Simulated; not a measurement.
# Charge trapping in a frame of liquid ZrO2 from 3073 K (114 atoms), part 4 of 4

Does an extra electron or hole in a frame of liquid ZrO2 from 3073 K (114 atoms) stay spread out, or do the atoms trap it?

Kohn-Sham DFT, r2SCAN, PAW (set soft_2), plane waves.

The cell: 76 O and 38 Zr. The network of bonds at the start is that of the classical potential that made the cell. Sampling is at Γ alone, for a cell whose shortest periodic width is 12 Å. The liquid is relaxed first.

So far. Step 7 (An extra electron, levels at the relaxed geometry): The distance from Zr78 to O22 changes most, from 2.20 Å in the neutral cell to 2.36 Å. Step 8 (Neutral at the geometry of the electron): Neutral at the geometry of the electron: the energy stands 0.630 eV above that of the reference.

## (9) An extra hole, atoms held

The electron count changes by one with the atoms held: a vertical process, on a uniform background, with spin and a narrow Fermi–Dirac smearing. Its energy against the neutral cell hangs on the program's zero of potential.

Input file input.yaml:

```yaml
crystal:
  lattice:
    - [11.82667, 0.0, 0.0]
    - [0.0, 11.82667, 0.0]
    - [0.0, 0.0, 11.82667]
  atoms:
    [... the 114 atom lines of step 4 ...]
total_charge: 1
kpoints:
  mp_grid: { grid: [1, 1, 1] }
hamiltonian:
  xc: r2scan
scf:
  occupations: { method: fermi_dirac, width: 0.01 }
  lower_state_search: "off"
output:
  forces: true
  stress: true
  populations: true
  dos:
    method: { smearing: { sigma: 0.15 } }
    de: 0.1
    projected: { site_lists: { O: [O], Zr: [Zr] } }
  eigenvalues: true
  write_density: true
  write_potential: true
  volumetric_format: npy
magnetization:
  spin_polarized: true
  initial_magnetization: 1
```

The run is started by

```console
$ dft run input.yaml --threads 4 --pin off --max-ram 15872MiB --backend cpu --events-out ev --progress --plain --runs-dir out
```

Numbers of over 12 decimals in the logs are rounded to 6 here.

What it wrote:

```text
[...]
Crystal: 114 atoms, lattice volume = 1654.198 Å³
Basis set: ecut = 500 eV, 41923 PW (Γ), exchange–correlation on 360×360×360 points (64 copies of the dense FFT grid, shifted against one another)
Bands: 570, of which v1, the nominal top of the filled ones, is band 456 counted from 1 (455 counted from 0)
Symmetry: 1 space group operations
[...]
k-points: 1
[...]
Starting moments: Σ|m| = 1 μB on 114 of 114 sites
[...]
SCF iter   1: F=-202805.924615 eV  HF=-202833.466857 eV  |F-HF|=2.75e1  |Δ(HF+E_count)|=         —  Δρ=2.92e-2 (↑2.90e-2 ↓2.92e-2)  dr2=6.98e1  dr2_τ=2.80e0  dr2_m=1.25e-1  M=1.000 μB ∫|m|=1.079 μB  β_m=1.00  ethr=3.10e-3  ⟨swp⟩=5.0  Hψ=3707  notcnv=0  defer=180
[...]
SCF iter   2: F=-202820.494342 eV  HF=-202826.087981 eV  |F-HF|=5.59e0  |Δ(HF+E_count)|=         —  Δρ=2.09e-2 (↑2.03e-2 ↓2.09e-2)  dr2=3.26e1  dr2_τ=3.96e-1  dr2_m=1.04e-1  M=0.966 μB ∫|m|=1.186 μB  β_m=0.30  ethr=3.10e-3  ⟨swp⟩=3.0  Hψ=1936  notcnv=0  defer=220
[...]
SCF iter  16: F=-202828.242545 eV  HF=-202828.304204 eV  |F-HF|=6.17e-2  |Δ(HF+E_count)|=   2.94e-3  Δρ=1.34e-3 (↑3.17e-4 ↓1.34e-3)  dr2=7.66e-2  dr2_τ=5.97e-4  dr2_m=5.28e-3  M=0.999 μB ∫|m|=1.280 μB  β_m=1.20  ethr=6.66e-6  ⟨swp⟩=4.0  Hψ=957  notcnv=0  defer=214
[...]
spin-set hold released at iteration 16 (site moments' squared step at or under half its running peak, from the soft ceiling on): the magnetisation degrees of freedom join the quasi-Newton model from the next iteration; the mixer history was flushed
SCF iter  17: F=-202828.216810 eV  HF=-202828.302812 eV  |F-HF|=8.60e-2  |Δ(HF+E_count)|=   1.39e-3  Δρ=2.13e-3 (↑4.22e-4 ↓2.13e-3)  dr2=1.13e-1  dr2_τ=2.93e-3  dr2_m=2.08e-2  M=0.999 μB ∫|m|=1.304 μB  β_m=1.20  ethr=6.66e-6  ⟨swp⟩=4.0  Hψ=1481  notcnv=0  defer=214  κ⁻¹=1.0e0(r=1)
SCF iter  18: F=-202828.282143 eV  HF=-202828.303561 eV  |F-HF|=2.14e-2  |Δ(HF+E_count)|=   7.48e-4  Δρ=1.05e-3 (↑2.61e-4 ↓1.05e-3)  dr2=3.17e-2  dr2_τ=6.63e-4  dr2_m=4.55e-3  M=0.999 μB ∫|m|=1.295 μB  β_m=1.20  ethr=6.66e-6  ⟨swp⟩=2.0  Hψ=1628  notcnv=0  defer=214  κ⁻¹=7.8e-2(r=2)
[...]
SCF iter  33: F=-202828.306975 eV  HF=-202828.306975 eV  |F-HF|=2.76e-8  |Δ(HF+E_count)|=   4.98e-8  Δρ=1.39e-6 (↑3.50e-7 ↓1.39e-6)  dr2=7.09e-8  dr2_τ=9.84e-10  dr2_m=6.82e-9  M=0.999 μB ∫|m|=1.294 μB  β_m=1.20  ethr=1.10e-11  ⟨swp⟩=18.5  Hψ=8428  notcnv=0  κ⁻¹=1.8e-5(r=8)
SCF iter  34: F=-202828.306975 eV  HF=-202828.306975 eV  |F-HF|=4.95e-9  |Δ(HF+E_count)|=   1.34e-8  Δρ=3.87e-7 (↑2.37e-7 ↓3.87e-7)  dr2=8.44e-9  dr2_τ=9.67e-11  dr2_m=3.61e-10  M=0.999 μB ∫|m|=1.294 μB  ethr=7.78e-12  ⟨swp⟩=6.0  Hψ=5852  notcnv=0
SCF 1 converged in 34 iterations: F = -202828.306975 eV  dr2 = 8.44e-9
[...]
SCF converged after 34 iterations
Magnetization: 0.9990 μB (455.9995 up, 455.0005 down)
Absolute magnetization: 1.2953 μB (∫|ρ↑−ρ↓|, with the PAW one-centre terms)
[...]
Per-site moments (μB) at R_I (Å): [(0.032811, 0.808360), (0.00336354, 0.878306), (0.028105, 0.808893), (0.00806796, 0.881560), (0.00148777, 0.855433), [...]
Free energy (F): -202828.306975 eV
[...]
Internal energy: -202828.293491 eV  (E = F + TS)
E sigma→0 (E₀):  -202828.300233 eV
Entropy (-TS):   -0.013485 eV (-0.118 meV/atom)
Fermi energy:    7.012938 eV
[...]
Σ components = -202828.306975   (vs F -202828.306975, Δ=0.00e0)
--- Forces (eV/Å), atoms counted from 1 ---
  atom   1  O      0.14265085    -0.03022194     0.02027073
  atom   2  O      0.06434178     0.02619115     0.09794498
  atom   3  O     -0.10148650    -0.12383741    -0.05835289
  atom   4  O     -0.04234710    -0.00461832    -0.06393629
[...]
atom 114  Zr     0.11248804    -0.02334390    -0.02942451
  max |Σ_I F_I| component: 6.05e-5 eV/Å
--- Stress (GPa, compression-positive) ---
       -7.566467      -0.257135       0.145371
       -0.257135      -5.812328       0.594844
        0.145371       0.594844      -3.210841
  P = ⅓ Tr σ = -5.5299 GPa (-55.299 kbar)
--- Band table (eV) ---
[...]
--- Löwdin populations: 114 sites ---
  site symbol       q [e]    m [muB]
     0      O      6.6497     0.0384
     1      O      6.7471     0.0039
     2      O      6.6476     0.0343
[...]
113     Zr     10.4041    -0.0013
  spilling = 0.004622 (of n_electrons = 911.000000)
```

Run time: 9.8 min. Hardware: 4 threads of Arm Neoverse V1, shared host; peak memory 7.8 GiB.

An extra hole, atoms held: the energy stands 7.06 eV below that of the reference, with a moment of 1.00 μB.

The levels nearest the highest filled one (over half full), pooled over k-points and spins:

| level less the highest filled one (eV) | occupation |
| --- | --- |
| -0.0648 | 1 |
| -0.0597 | 0.999 |
| -0.0181 | 0.952 |
| 0 | 0.765 |
| 0.021 | 0.285 |
| 3.96 | 0 |
| 3.96 | 0 |
| 4.08 | 0 |

Spin density in the ac plane at fractional y = 0.297, with atoms of O and Zr within 0.2 Å of it.

Values in units of 1e-2 e/Å³, 13 rows by 16 columns, each cell a mean:
```
 0.0  0.3  2.0  0.1  0.0  0.0  0.0  0.0  0.0  0.0  0.0  0.0  0.0  0.1  3.5  0.9
 0.0  0.0  0.0  0.0  0.0  0.0  0.0  0.0  0.0  0.0  0.0  0.0  0.0  0.0  0.0  0.0
 0.0  0.1  0.0  0.0  0.0  0.0  0.0  0.1  0.0  0.0  0.0  0.0  0.0  0.0  0.0 -0.1
 0.0  0.2  0.1  0.0  0.0  0.0  0.0  0.0  0.0  0.0  0.0  0.0  0.0  0.1  0.0  0.0
-0.1  0.0  0.0  0.0  0.0  0.0  0.0  0.0  0.4  0.2  0.0  0.0  0.0  1.5  2.5  0.6
 0.0  0.0  0.0  0.0  0.0  0.0  0.0  0.0  0.1  0.2  0.0  0.0  0.0  0.1  0.1  0.1
 0.2  0.0  0.0  0.0  0.0  0.0  0.0  0.0  0.0  0.0  0.0  0.0  0.1  0.0  0.0  0.0
 0.0  0.0  0.0  0.0  0.0  0.0  0.0  0.0  0.5  0.1  0.0  0.3  1.3  0.1  0.0  0.0
 0.0  0.0  0.0  0.0  0.0  0.0  0.0  0.1  0.9  0.1  0.0  0.0  0.1  0.0  0.0  0.0
 0.0  0.0  0.0  0.0  0.0  0.0  0.0  0.0  0.0  0.0  0.0  0.0  0.0  0.0  0.0  0.0
 0.0  0.0  0.0  0.0  0.0  0.0  0.0  0.0  0.0  0.0  0.0  0.0  0.0  0.0  0.0  0.0
 0.0  0.0  0.2  0.1  0.0  0.1  0.1  0.0  0.0  0.0  0.0  0.0  0.0  0.0  0.0  0.0
 0.0  0.1  2.1  0.4  0.0  0.2  0.2  0.0  0.0  0.0  0.0  0.0  0.0  0.0  0.2  0.0
```
Columns run along a (11.8 Å), rows up along c (11.8 Å). Atoms in or near the plane, at fractional coordinates: O at (0.15, 0.01), O at (0.38, 0.07), O at (0.53, 0.38), O at (0.89, 0.64), O at (0.55, 0.62), O at (0.92, 0.95), O at (0.02, 0.45), Zr at (0.40, 0.25), Zr at (0.37, 0.67).

## (10) Energies and spread of the extra charge

Energies are differences within one cell and functional; the shift is the gain plus the neutral cell's energy at the new geometry, that is how much cheaper the vertical process becomes there. The spread is the participation number of the site moments (1/Σw², over the spin inside atomic spheres), with the atom that holds the largest share and the spin that the spheres hold in all.

| carrier | charged less neutral, atoms held (eV) | gain on relaxing (eV) | neutral cell at that geometry, less the reference (eV) | shift of the vertical energy (eV) | spread, atoms held | spread, relaxed |
| --- | --- | --- | --- | --- | --- | --- |
| electron | 11.001 | 0.216 | 0.630 | 0.846 | 18; Zr98 13 % of 0.41 μB | 4; Zr78 43 % of 0.43 μB |
| hole | -7.059 | - | - | - | 24; O69 12 % of 1.07 μB | - |

## (11) Outcome

The extra electron gains 0.22 eV as the atoms relax, and its spin goes from about 18 to 4 atoms: the atoms trap it, with the largest share on Zr78. The Zr78–O22 distance goes from 2.20 to 2.36 Å. With the atoms held, the spheres hold only 0.41 of the 1.00 μB, so the spread is read from a small part of the spin. With the atoms held, the spin of the extra hole spreads over about 24 atoms, 12 % of it on O69; the relaxed state was not obtained, so trapping isn't settled. Adding the two vertical energies gives 3.94 eV, against a gap of 3.81 eV in the neutral cell. The zero of the potential cancels in this sum; the excess isn't taken apart here: charging of a small cell, filling of bands on a coarse mesh and the attraction to the background can all enter.

Caveats: Single energies of charged cells hang on the program's zero of potential. In the spin-polarised runs the search for a state of lower energy was switched off. No distortion was seeded, so a trapped state behind a barrier can't be found. Local and semilocal functionals favour spread-out charges, so trapping can be missed. The stress is far from hydrostatic: its diagonal is -8.0, -6.2, -3.6 GPa, compression counted positive. The pressure of -6.0 GPa means that a free cell would contract at this level. Charged cells carry a uniform background, with no correction for images.

The DFT runs together took 1.9 h of wall time.

[Logs are printed without paths, hosts, clocks, repeated set-up lines and the standing remarks that a program may print on its own settings, such as how far it seeks lower states.]

[Hosts, paths, dates, database ids (printed as entryN), source tags and the programs' standing remarks are cut or masked in the printed files.]
